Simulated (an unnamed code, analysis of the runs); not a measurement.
# Scatterers in a linear C chain, part 3 of 4

Which defect blocks the current most, and in which spin?

unnamed code; DFT RPBE, plane waves, PAW; relaxation of a chain's period (the session's first sound run).

So far, transmission at the energy nearest the Fermi level, one spin: step 5 (the open system, 16 atoms, defect one C replaced by Cs) 0.00216.

### Step 6. Landauer integrals, 16 atoms

This step: Landauer integrals over the computed T(E), interpolated linearly between its energies (analysis of the runs above).

Conductance and thermopower are moments of T(E) over the thermal window; sliding the window along E stands for a gate that leaves T(E) rigid.

Numbers from this step:

| Item | Value |
| --- | --- |
| conductance at 300 K, interpolated from T(E) | 0.002164 G₀ |
| thermopower at 300 K | -1.391 μV/K |
| Lorenz number over L0 | 0.9999 |

T(E) held rigid; rough near sharp steps of T(E). The conductance at 300 K by shift of the leads' level:

```
shift of the leads' level (eV)  conductance at 300 K (G₀)
                          -1.6                    0.00101
                          -1.4                    0.00119
                          -1.2                    0.00139
                          -1.0                    0.00158
                          -0.8                    0.00175
                          -0.6                    0.00189
                          -0.4                    0.00200
                          -0.2                    0.00209
                           0.0                    0.00216
                           0.2                    0.00226
                           0.4                    0.00238
                           0.6                    0.00256
                           0.8                    0.00281
                           1.0                    0.00317
                           1.2                    0.00365
                           1.4                    0.00431
                           1.6                    0.00521
```

T(E) held rigid; rough near sharp steps of T(E). Thermopower at 300 K against shift of the leads' level:

shift of the leads' level (eV), thermopower at 300 K (μV/K) and a bar from the least value:
```
    -1.65      -6.28 ######
    -1.55      -6.15 #######
    -1.40      -5.84 ########
    -1.30      -5.54 ##########
    -1.20      -5.17 ###########
    -1.10      -4.74 #############
    -0.95      -4.03 #################
    -0.85      -3.53 ###################
    -0.75      -3.04 ######################
    -0.65      -2.59 ########################
    -0.50      -2.01 ###########################
    -0.40      -1.71 ############################
    -0.30      -1.50 #############################
    -0.15      -1.35 ##############################
    -0.05      -1.36 ##############################
     0.05      -1.44 ##############################
     0.15      -1.61 #############################
     0.30      -1.98 ###########################
     0.40      -2.29 #########################
     0.50      -2.64 ########################
     0.65      -3.24 #####################
     0.75      -3.67 ###################
     0.85      -4.11 #################
     0.95      -4.56 ##############
     1.10      -5.23 ###########
     1.20      -5.68 #########
     1.30      -6.12 #######
     1.40      -6.54 #####
     1.55      -7.14 ##
     1.65      -7.52
```

The two levels move by half the bias each and T(E) is held rigid. Table of current from the zero-bias T(E) by bias:

```
bias (V)  current from the zero-bias T(E) (μA)
   0.000                                     0
   0.100                                0.0168
   0.200                                0.0335
   0.300                                0.0503
   0.400                                0.0671
   0.500                                0.0840
   0.600                                 0.101
   0.700                                 0.118
   0.800                                 0.135
   0.900                                 0.152
   1.000                                 0.169
   1.100                                 0.186
   1.200                                 0.203
   1.300                                 0.220
   1.400                                 0.238
   1.500                                 0.255
   1.600                                 0.273
   1.700                                 0.291
   1.800                                 0.309
   1.900                                 0.327
   2.000                                 0.345
```

By hand, Mott's formula: S = −(π²k²T/3e) d ln T/dE, and π²k²T/3e = 7.33 μV/K × eV at 300 K. The computed T is 0.00213 at -0.075 eV and 0.00219 at +0.065 eV, so d ln T/dE ≈ 0.188 per eV and S ≈ -1.38 μV/K, against -1.39 from the integrals.

The thermopower is -1.39 μV/K. The Lorenz ratio is 1.00, where the Wiedemann-Franz law gives 1. Moving the level by up to 0.1 eV either way gives -1.5 to -1.3 μV/K.

### Step 7. Relaxation of the scattering region, 17 atoms, defect Li placed at the side, top site

This step: DFT RPBE, plane waves, PAW; relaxation of a junction in a chain, ends held (unnamed code).

System of this step: linear C chain, Li placed at the side, top site. The cell holds 17 atoms: 16 C and 1 Li. Cell: a = 7.500 Å, b = 7.500 Å, c = 20.588 Å, α = 90.0°, β = 90.0°, γ = 90.0°. Regions: held atoms, 7 atoms (7 C); free atoms, 10 atoms (9 C and 1 Li). Vacuum lies along a and b. The structure's axis is c.

10 atoms at the defect are free to relax, while 7 stay where the perfect chain has them, so that the ends still repeat as a lead.

The input, input.yaml:

```yaml
crystal:
  lattice:
    - [7.5, 0.0, 0.0]
    - [0.0, 7.5, 0.0]
    - [0.0, 0.0, 20.5876434099]
  atoms:
    - { symbol: C, position: [0.5, 0.5, 0.0] }
    - { symbol: C, position: [0.5, 0.5, 0.0625] }
    - { symbol: C, position: [0.5, 0.5, 0.125] }
    - { symbol: C, position: [0.5, 0.5, 0.1875] }
    - { symbol: C, position: [0.5, 0.5, 0.25] }
    - { symbol: C, position: [0.5, 0.5, 0.3125] }
    - { symbol: C, position: [0.5, 0.5, 0.375] }
    - { symbol: C, position: [0.5, 0.5, 0.4375] }
    - { symbol: C, position: [0.5, 0.5, 0.5] }
    - { symbol: C, position: [0.5, 0.5, 0.5625] }
    - { symbol: C, position: [0.5, 0.5, 0.625] }
    - { symbol: C, position: [0.5, 0.5, 0.6875] }
    - { symbol: C, position: [0.5, 0.5, 0.75] }
    - { symbol: C, position: [0.5, 0.5, 0.8125] }
    - { symbol: C, position: [0.5, 0.5, 0.875] }
    - { symbol: C, position: [0.5, 0.5, 0.9375] }
    - { symbol: Li, position: [0.5, 0.76384, 0.5] }
kpoints:
  mp_grid: { grid: [1, 1, 3] }
scf:
  occupations: { method: fermi_dirac, width: 0.05 }
hamiltonian:
  xc: rpbe
relax:
  constraints: [{ sites: [0, 1, 2, 3, 13, 14, 15] }]
  f_tol: 0.03
  max_steps: 40
```

The run is started by

```sh
$ dft run input.yaml --threads 4 --pin off --max-ram 8192MiB --backend cpu --events-out ev --progress --plain --runs-dir out
```

Numbers of over 12 decimals in the logs are rounded to 6 here.

The program printed:

```text
[...]
Crystal: 17 atoms, lattice volume = 1158.055 Å³
Basis set: ecut = 420 eV, 22709 PW (Γ), exchange–correlation on 108×108×288 points (8 copies of the dense FFT grid, shifted against one another)
Bands: 51, of which v1, the nominal top of the filled ones, is band 34 counted from 1 (33 counted from 0)
Symmetry: 4 space group operations
[...]
k-points: 2 of 3
[...]
SCF iter   1: F=—  HF=-4227.791157 eV  |F-HF|=—  |Δ(HF+E_count)|=         —  Δρ=3.71e-3  dr2=1.35e0  ethr=1.77e-3  ⟨swp⟩=11.0  Hψ=635  notcnv=0  defer=15
[...]
SCF iter   6: F=-4227.592201 eV  HF=-4227.592200 eV  |F-HF|=5.06e-7  |Δ(HF+E_count)|=   2.40e-5  Δρ=2.28e-5  dr2=8.19e-6  ethr=3.36e-8  ⟨swp⟩=4.0  Hψ=374  notcnv=0
SCF 1 converged in 6 iterations: F = -4227.592201 eV  dr2 = 8.19e-6
[...]
relax step   1: F+E_penalty+E_count = -4227.59220050 eV  Δ(F+E_penalty+E_count) = +0.000e0 eV  max|allowed force component| = 6.947e-1 eV/Å  Δτ_max = 0.0000 Å  (6 SCF iters, dr2 threshold 2.25e-5 eV, accepted)
[...]
SCF iter   5: F=-4227.610231 eV  HF=-4227.610231 eV  |F-HF|=2.71e-7  |Δ(HF+E_count)|=   2.31e-6  Δρ=8.17e-6  dr2=1.20e-6  ethr=4.50e-8  ⟨swp⟩=4.0  Hψ=295  notcnv=0
SCF 2 converged in 5 iterations: F = -4227.610231 eV  dr2 = 1.20e-6
relax step   2: F+E_penalty+E_count = -4227.61023097 eV  Δ(F+E_penalty+E_count) = -1.803e-2 eV  max|allowed force component| = 6.034e-1 eV/Å  Δτ_max = 0.0450 Å  (5 SCF iters, dr2 threshold 3.02e-5 eV, accepted)
[...]
SCF iter   5: F=-4227.632613 eV  HF=-4227.632619 eV  |F-HF|=5.49e-6  |Δ(HF+E_count)|=   4.38e-6  Δρ=1.22e-5  dr2=7.83e-6  ethr=3.40e-8  ⟨swp⟩=5.0  Hψ=314  notcnv=0
SCF 3 converged in 5 iterations: F = -4227.632613 eV  dr2 = 7.83e-6
relax step   3: F+E_penalty+E_count = -4227.63261334 eV  Δ(F+E_penalty+E_count) = -2.238e-2 eV  max|allowed force component| = 3.891e-1 eV/Å  Δτ_max = 0.1325 Å  (5 SCF iters, dr2 threshold 2.28e-5 eV, accepted)
[...]
relax step   4: F+E_penalty+E_count = -4227.66697343 eV  Δ(F+E_penalty+E_count) = -3.436e-2 eV  max|allowed force component| = 2.050e-1 eV/Å  Δτ_max = 0.1272 Å  (6 SCF iters, dr2 threshold 6.30e-5 eV, accepted)
[...]
relax step   5: F+E_penalty+E_count = -4227.67688305 eV  Δ(F+E_penalty+E_count) = -9.910e-3 eV  max|allowed force component| = 4.018e-2 eV/Å  Δτ_max = 0.1039 Å  (6 SCF iters, dr2 threshold 1.17e-5 eV, accepted)
[...]
relax step   6: F+E_penalty+E_count = -4227.67793317 eV  Δ(F+E_penalty+E_count) = -1.050e-3 eV  max|allowed force component| = 2.969e-2 eV/Å  Δτ_max = 0.0486 Å  (7 SCF iters, accepted)
SCF iter   1: F=—  HF=-4227.693463 eV  |F-HF|=—  |Δ(HF+E_count)|=         —  Δρ=2.26e-3  dr2=4.77e-2  ethr=6.75e-4  ⟨swp⟩=4.5  Hψ=266  notcnv=0  defer=18
[...]
SCF iter   7: F=-4227.678268 eV  HF=-4227.678268 eV  |F-HF|=7.70e-9  |Δ(HF+E_count)|=   1.08e-7  Δρ=1.63e-6  dr2=4.19e-8  ethr=1.49e-10  ⟨swp⟩=5.0  Hψ=350  notcnv=0
SCF 7 converged in 7 iterations: F = -4227.678268 eV  dr2 = 4.19e-8
relax step   7: F+E_penalty+E_count = -4227.67826769 eV  Δ(F+E_penalty+E_count) = -3.345e-4 eV  max|allowed force component| = 1.511e-2 eV/Å  Δτ_max = 0.0402 Å  (7 SCF iters, accepted)
SCF converged after 7 iterations
Free energy (F): -4227.678268 eV
[...]
Internal energy: -4227.635339 eV  (E = F + TS)
E sigma→0 (E₀):  -4227.656803 eV
Entropy (-TS):   -0.042929 eV (-2.525 meV/atom)
Fermi energy:    -3.137960 eV
[...]
--- Forces (eV/Å), atoms counted from 1 ---
  atom   1  C      0.00000000    -0.00277139     0.00000000
  atom   2  C     -0.00000000     0.01109433     0.01435286
  atom   3  C      0.00000000     0.03194001    -0.05876562
  atom   4  C      0.00000000    -0.03812033    -0.01812472
  atom   5  C      0.00000000    -0.00548667     0.01399645
  atom   6  C      0.00000000     0.00520541    -0.00062481
  atom   7  C      0.00000000    -0.00138610     0.01511473
  atom   8  C      0.00000000    -0.00307218    -0.00268165
  atom   9  C      0.00000000     0.01138402     0.00000000
  atom  10  C      0.00000000    -0.00307218     0.00268165
  atom  11  C      0.00000000    -0.00138610    -0.01511473
  atom  12  C      0.00000000     0.00520541     0.00062481
  atom  13  C      0.00000000    -0.00548667    -0.01399645
  atom  14  C      0.00000000    -0.03812033     0.01812472
  atom  15  C     -0.00000000     0.03194001     0.05876562
  atom  16  C     -0.00000000     0.01109433    -0.01435286
  atom  17  Li     0.00000000    -0.00875315     0.00000000
  max |Σ_I F_I| component: 2.08e-4 eV/Å
--- Relaxed structure (7 steps of the walk, 7 accepted, 0 SCFs on fresh bases) ---
  F+E_penalty+E_count = -4227.67826769 eV   max|allowed force component| = 1.511e-2 eV/Å
  atoms:
    - { symbol: C, position: [0.5, 0.5, 0.0] }
    - { symbol: C, position: [0.5, 0.5, 0.0625] }
    - { symbol: C, position: [0.5, 0.5, 0.125] }
    - { symbol: C, position: [0.5, 0.5, 0.187500] }
    - { symbol: C, position: [0.5, 0.494963, 0.249925] }
    - { symbol: C, position: [0.5, 0.486176, 0.312406] }
    - { symbol: C, position: [0.5, 0.472644, 0.374717] }
    - { symbol: C, position: [0.5, 0.461802, 0.437502] }
    - { symbol: C, position: [0.5, 0.434677, 0.5] }
    - { symbol: C, position: [0.5, 0.461802, 0.562498] }
    - { symbol: C, position: [0.5, 0.472644, 0.625283] }
    - { symbol: C, position: [0.5, 0.486176, 0.687594] }
    - { symbol: C, position: [0.5, 0.494963, 0.750075] }
    - { symbol: C, position: [0.5, 0.5, 0.812500] }
    - { symbol: C, position: [0.5, 0.5, 0.875] }
    - { symbol: C, position: [0.5, 0.5, 0.9375] }
    - { symbol: Li, position: [0.5, 0.705542, 0.5] }
```

Wall time 16 s (4 threads of AMD EPYC 7B13 (Zen 3), shared host); peak memory 1 GiB.

Relaxation path:

```
step  energy less that of the first step (eV)  largest force component (eV/Å)
   1                                   0.0000                          0.6947
   2                                  -0.0180                          0.6034
   3                                  -0.0404                          0.3891
   4                                  -0.0748                          0.2050
   5                                  -0.0847                          0.0402
   6                                  -0.0857                          0.0297
   7                                  -0.0861                          0.0151
```

Forces are held to the 4 operations that the run works with; a distortion that breaks them can't arise in this run.

The atoms that moved most (Å):

```
atom     dx      dy      dz  length
  C9  0.000  -0.490   0.000   0.490
Li17  0.000  -0.437   0.000   0.437
 C10  0.000  -0.286   0.000   0.286
  C8  0.000  -0.286   0.000   0.286
 C11  0.000  -0.205   0.006   0.205
  C7  0.000  -0.205  -0.006   0.205
  C6  0.000  -0.104  -0.002   0.104
 C12  0.000  -0.104   0.002   0.104
```

Final coordinates:

```cif
data_structure
_symmetry_space_group_name_H-M 'P 1'
_symmetry_Int_Tables_number 1
_cell_length_a 7.5000
_cell_length_b 7.5000
_cell_length_c 20.5876
_cell_angle_alpha 90.000
_cell_angle_beta 90.000
_cell_angle_gamma 90.000
_cell_volume 1158.05
loop_
_atom_site_label
_atom_site_type_symbol
_atom_site_fract_x
_atom_site_fract_y
_atom_site_fract_z
_atom_site_occupancy
C1 C 0.50000 0.50000 0.00000 1
C2 C 0.50000 0.50000 0.06250 1
C3 C 0.50000 0.50000 0.12500 1
C4 C 0.50000 0.50000 0.18750 1
C5 C 0.50000 0.49496 0.24992 1
C6 C 0.50000 0.48618 0.31241 1
C7 C 0.50000 0.47264 0.37472 1
C8 C 0.50000 0.46180 0.43750 1
C9 C 0.50000 0.43468 0.50000 1
C10 C 0.50000 0.46180 0.56250 1
C11 C 0.50000 0.47264 0.62528 1
C12 C 0.50000 0.48618 0.68759 1
C13 C 0.50000 0.49496 0.75008 1
C14 C 0.50000 0.50000 0.81250 1
C15 C 0.50000 0.50000 0.87500 1
C16 C 0.50000 0.50000 0.93750 1
Li17 Li 0.50000 0.70554 0.50000 1
```

This step gave:

```yaml
energy_at_zero_smearing: -4227.6568 eV
```

The largest force component on a free atom ends at 0.015 eV/Å, under the limit of 0.03. Li ends nearest to C at 2.03 Å, C at 2.24 Å and C at 2.24 Å. 1 atom of the wire itself, hydrogen apart, moved by over 0.45 Å, up to 0.49 Å.

(Continued in part 4 of 4.)

[Logs are printed without paths, hosts, clocks, repeated set-up lines and the standing remarks that a program may print on its own settings, such as how far it seeks lower states.]

[Hosts, paths, dates, database ids (printed as entryN), source tags and the programs' standing remarks are cut or masked in the printed files.]
